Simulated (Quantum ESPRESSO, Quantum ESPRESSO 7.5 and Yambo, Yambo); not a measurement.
## Te2Mo (2H monolayer): Bethe-Salpeter spectra with Yambo

Wanted: excitons and ε₂ of Te2Mo (2H monolayer), with cost.

Program: Quantum ESPRESSO 7.5 and Yambo 5.3.0. Level of theory: PBE and many-body steps on it, plane waves. Results are calculated unless marked as measured.

### 1. The starting structure

The cell holds 3 atoms: 1 Mo and 2 Te. Its edges and angles: a = 3.560 Å, b = 3.560 Å, c = 17.000 Å, α = 90.0°, β = 90.0°, γ = 120.0°. Vacuum lies along c.

As a file:

```cif
data_structure
_symmetry_space_group_name_H-M 'P 1'
_symmetry_Int_Tables_number 1
_cell_length_a 3.5600
_cell_length_b 3.5600
_cell_length_c 17.0000
_cell_angle_alpha 90.000
_cell_angle_beta 90.000
_cell_angle_gamma 120.000
_cell_volume 186.58
loop_
_atom_site_label
_atom_site_type_symbol
_atom_site_fract_x
_atom_site_fract_y
_atom_site_fract_z
_atom_site_occupancy
Mo1 Mo 0.33333 0.66667 0.50000 1
Te2 Te 0.66667 0.33333 0.60652 1
Te3 Te 0.66667 0.33333 0.39348 1
```

The structure was relaxed with PBE. The runs that relaxed it are not among those shown. Spin-orbit coupling is left out unless a step names it.

### 2. Empty states on the mesh, 6×6×1 mesh, 118 bands

This step: Quantum ESPRESSO 7.5; DFT, PBE, plane waves, norm-conserving pseudopotentials.

The sums over transitions need many empty states on a uniform mesh; this step solves for them.

Input file pw.in:

```
&control
  calculation = 'nscf'
  prefix = 'x'
  outdir = 'o'
  pseudo_dir = 'pseudo'
/
&system
  ibrav = 0
  nat = 3
  ntyp = 2
  ecutwfc = 88.0
  nbnd = 118
  force_symmorphic = .true.
/
&electrons
  conv_thr = 1e-9
  electron_maxstep = 80
  diago_full_acc = .true.
  diago_thr_init = 5e-6
/
ATOMIC_SPECIES
  Mo 95.95 Mo.upf
  Te 127.6 Te.upf
CELL_PARAMETERS angstrom
  3.5599694128 0.0000000003 0.0000000000
  -1.7799847067 3.0830239480 0.0000000000
  0.0000000000 0.0000000000 17.0000000000
ATOMIC_POSITIONS crystal
  Mo 0.3333333333 0.6666666667 0.5000000000
  Te 0.6666666667 0.3333333333 0.6065206655
  Te 0.6666666667 0.3333333333 0.3934793345
K_POINTS automatic
  6 6 1 0 0 0
```

Started as:

```bash
$ OMP_NUM_THREADS=1 mpirun -n 8 pw.x -nk 4 -in pw.in > pw.out
```

The program printed:

```text
Program PWSCF v.7.5 starts

     This program is part of the open-source Quantum ESPRESSO suite
     for quantum simulation of materials; please cite
         "P. Giannozzi et al., J. Phys.:Condens. Matter 21 395502 (2009);
         "P. Giannozzi et al., J. Phys.:Condens. Matter 29 465901 (2017);
         "P. Giannozzi et al., J. Chem. Phys. 152 154105 (2020);
     in publications or presentations arising from this work. More details at

     Atomic positions and unit cell read from directory:
     o/x.save/

     Message from routine setup:
[...]
22.8169  22.8641  23.1568  23.3337  23.8120  24.4436  24.6500  24.9329
     [... 3 further rows ...]
    32.2340  32.4693  32.5993  32.6316  33.1524  33.1892  33.5554  33.9014
    34.0526  34.2135  34.5843  34.7701  35.1598  35.3265

          k = 0.0000-0.5774 0.0000 ( 17560 PWs)   bands (ev):

     [... further k-points ...]

     highest occupied, lowest unoccupied level (ev):     2.6119    3.6828

     XML data file, pseudopotentials, collected wavefunctions

=------------------------------------------------------------------------------=
   JOB DONE.
=------------------------------------------------------------------------------=
```

It took 26 s on 8 MPI ranks of Arm Neoverse V2, shared host; peak memory 1.2 GiB.

Numbers from this step:

```
gap                                                           : 1.071 eV
k of the valence top                                          : 0.3333, 0.3333, 0
k of the conduction bottom                                    : 0.3333, 0.3333, 0
least direct gap                                              : 1.071 eV
k points computed                                             : 7
lowest point of the top converged band, above the valence top : 32.00 eV
```

On this mesh the gap is 1.071 eV.

The density comes from a self-consistent run that is not shown.

### 3. Conversion and set-up

This step: Yambo 5.3.0; conversion and set-up on PBE, plane waves, norm-conserving pseudopotentials.

The states are converted to the many-body program's format and the q mesh is built.

Started as:

```bash
$ (cd o/x.save; p2y > p2y.log; mv SAVE ../..); yambo > setup.log
```

The program printed:

```text
 Yambo, version 5.3.0

 [02] CORE Variables Setup
 =========================

  [02.01] Unit cells
  ==================

  Cell kind             :  HCP
  Atoms in the cell     :  Mo  Te
  number of Mo atoms    :  1
  number of Te atoms    :  2

  List of atomic masses
  Mass of Mo    :  95.95000
  Mass of Te    :  127.6000

  List of atomic coordinates    : [cc]
  Mo1       : -0.71431E-09   3.8840       16.063      order 1
  Te1       :   3.36368   1.94202  19.48469  order 2
  Te2       :   3.36368   1.94202  12.64066  order 3

[...]
BZ  Q-points                                      :   36

 K/Q-points units:
 rlu = crystal or reduced units; cc = cartesian coordinates; iku = interal k-units

 Q [1]          [rlu]:  0.000000  0.000000  0.000000
 Q [2]          [rlu]:  0.17141E-16  0.16667       0.0000
 Q [3]          [rlu]:  0.34281E-16  0.33333       0.0000
 Q [4]          [rlu]: -0.51422E-16 -0.50000       0.0000
 Q [5]          [rlu]:  0.166667  0.166667  0.000000
 Q [6]          [rlu]:  0.166667  0.333333  0.000000
 Q [7]          [rlu]:  0.333333  0.333333  0.000000

  [03.01] X indexes
  =================

   [03.01.01] Sigma indexes
   ========================

 [06] Game Over & Game summary
```

### 4. Screening and self-energy, 6×6×1 mesh, 118 bands, screening to 108.8 eV

Now the one-shot GW correction: screening in the RPA, then the self-energy of the levels asked for.

This step: G0W0 on PBE, plane waves, norm-conserving pseudopotentials.

Input file gw1.in:

```
HF_and_locXC
gw0
dyson
ppa
em1d
rim_cut
rim_w
RandQpts= 3000000
RandGvec= 100 RL
CUTGeo= "slab z"
RandGvecW= 9 RL
EXXRLvcs= 88 Ry
VXCRLvcs= 352 Ry
Chimod= "HARTREE"
% BndsRnXp
 1 | 118 |
%
NGsBlkXp= 8 Ry
% LongDrXp
 1 | 1 | 0 |
%
% GbndRnge
 1 | 118 |
%
DysSolver= "n"
ExtendOut
PPAPntXp= 27.21138 eV
% QPkrange
 7 | 7 | 30 | 33 |
 1 | 1 | 30 | 33 |
%
```

Started as:

```bash
$ OMP_NUM_THREADS=2 mpirun -n 4 yambo -F gw1.in -J gw1 -C gw1 > gw1.log
```

The program printed:

```text
 Yambo, version 5.3.0

 [02] CORE Variables Setup
 =========================

  [... cell, symmetries and grids as in the set-up ...]

  [02.05] Energies & Occupations
  ==============================

  [X] === General ===
  [X] Electronic Temperature                        :  0.000000  0.000000 [eV K]
  [X] Bosonic    Temperature                        :  0.000000  0.000000 [eV K]
  [X] Finite Temperature mode                       : no
  [X] El. density                                   :  0.33229E+24 [cm-3]
[...]
QP @ state[ 1 ] b range                          :   30   33
  QP @ state[ 2 ] K range                          :   7   7
  QP @ state[ 2 ] b range                          :   30   33
  GF energies kind                                 : Perdew, Burke & Ernzerhof(X)+Perdew, Burke & Ernzerhof(C)
  GF WF`s kind                                     : Perdew, Burke & Ernzerhof(X)+Perdew, Burke & Ernzerhof(C)
  Xs energies kind                                 : Perdew, Burke & Ernzerhof(X)+Perdew, Burke & Ernzerhof(C)
  Xs WF`s kind                                     : Perdew, Burke & Ernzerhof(X)+Perdew, Burke & Ernzerhof(C)

 [14] Game Over & Game summary
```

This step gave:

| Quantity | Value |
| --- | --- |
| G0W0 gap on the points computed | 1.747 eV |
| starting gap on the mesh | 1.071 eV |
| k of the valence top | 0.3333, 0.3333, 0 |
| k of the conduction bottom | 0.3333, 0.3333, 0 |
| least direct G0W0 gap on the computed points | 1.747 eV |

The gap on the mesh goes from 1.07 eV to 1.75 eV, a correction of +0.68 eV.

The gap opens by 0.676 eV; the next steps shift the empty bands rigidly by 0.676 eV. The exciton steps add spin-orbit coupling, which this shift does not hold.

### 5. Empty states on the mesh, 6×6×1 mesh, 106 bands

This step: Quantum ESPRESSO 7.5; DFT, PBE with spin-orbit coupling, plane waves, norm-conserving pseudopotentials.

pw.in, as its differences from that of step 2:

```diff
@@ -11,4 +11,6 @@
   ecutwfc = 88.0
-  nbnd = 118
+  nbnd = 106
   force_symmorphic = .true.
+  noncolin = .true.
+  lspinorb = .true.
 /
```

Started as:

```bash
$ OMP_NUM_THREADS=1 mpirun -n 8 pw.x -nk 4 -in pw.in > pw.out
```

The program printed:

```text
[banner, memory and clock lines left out]
Program PWSCF v.7.5 starts

     Atomic positions and unit cell read from directory:
     o/x.save/

     Message from routine setup:
     using ibrav=0 with symmetry is DISCOURAGED, use correct ibrav instead

     bravais-lattice index     =            0
     lattice parameter (alat)  =       6.7274  a.u.
     unit-cell volume          =    1259.1245 (a.u.)^3
     number of atoms/cell      =            3
     number of atomic types    =            2
     number of electrons       =        62.00
[...]
17.3395  17.3396

          k =-0.0000 0.3849 0.0000 ( 17540 PWs)   bands (ev):

  -156.3857-156.3857-156.3857-156.3857-113.2022-113.2022-113.2022-113.2022
  -103.5178-103.5178-103.5178-103.5178-103.4708-103.4708-103.4708-103.4708
[...]
12.7900  12.7900  13.5616  13.5616  14.3488  14.3488  14.5337  14.5337
    14.9170  14.9170  15.6941  15.6941  16.1595  16.1595  16.1984  16.1984
    16.3315  16.3315

          k = 0.0000-0.5774 0.0000 ( 17560 PWs)   bands (ev):

     [... further k-points ...]

     highest occupied, lowest unoccupied level (ev):     2.7451    3.6825

     XML data file, pseudopotentials, collected wavefunctions
```

The job ended after 28 s (8 MPI ranks; peak memory 1.9 GiB).

Numbers from this step:

```
gap                                                           : 0.9374 eV
k of the valence top                                          : 0.3333, 0.3333, 0
k of the conduction bottom                                    : 0.3333, 0.3333, 0
least direct gap                                              : 0.9374 eV
k points computed                                             : 7
lowest point of the top converged band, above the valence top : 12.40 eV
```

On this mesh the gap is 0.937 eV.

The density comes from a self-consistent run that is not shown, made with spin-orbit coupling and fully relativistic files.

### 6. Conversion and set-up

This step: Yambo 5.3.0; conversion and set-up on PBE with spin-orbit coupling, plane waves, norm-conserving pseudopotentials.

Started as:

```bash
$ (cd o/x.save; p2y > p2y.log; mv SAVE ../..); yambo > setup.log
```

The program printed:

```text
 Yambo, version 5.3.0

 [02] CORE Variables Setup
 =========================

  [02.01] Unit cells
  ==================

  Cell kind             :  HCP
  Atoms in the cell     :  Mo  Te
  number of Mo atoms    :  1
  number of Te atoms    :  2

  List of atomic masses
  Mass of Mo    :  95.95000
  Mass of Te    :  127.6000

  List of atomic coordinates    : [cc]
  Mo1       : -0.71431E-09   3.8840       16.063      order 1
  Te1       :   3.36368   1.94202  19.48469  order 2
  Te2       :   3.36368   1.94202  12.64066  order 3

[...]
BZ  Q-points                                      :   36

 K/Q-points units:
 rlu = crystal or reduced units; cc = cartesian coordinates; iku = interal k-units

 Q [1]          [rlu]:  0.000000  0.000000  0.000000
 Q [2]          [rlu]:  0.17141E-16  0.16667       0.0000
 Q [3]          [rlu]:  0.34281E-16  0.33333       0.0000
 Q [4]          [rlu]: -0.51422E-16 -0.50000       0.0000
 Q [5]          [rlu]:  0.166667  0.166667  0.000000
 Q [6]          [rlu]:  0.166667  0.333333  0.000000
 Q [7]          [rlu]:  0.333333  0.333333  0.000000

  [03.01] X indexes
  =================

   [03.01.01] Sigma indexes
   ========================

 [06] Game Over & Game summary
```

Hardware: 1 MPI rank.

[end of part 1 of 4]

[Paths, hosts, dates, memory and timing lines, banners, echoed tables and standing remarks are left out of the program output.]

[Logs are printed without paths, hosts, clocks, repeated set-up lines and the standing remarks that a program may print on its own settings, such as how far it seeks lower states.]

[Runs of the session that timed out or met a known fault of the program may be left out.]

[Hosts, paths, dates, database ids (printed as entryN), source tags and the programs' standing remarks are cut or masked in the printed files.]
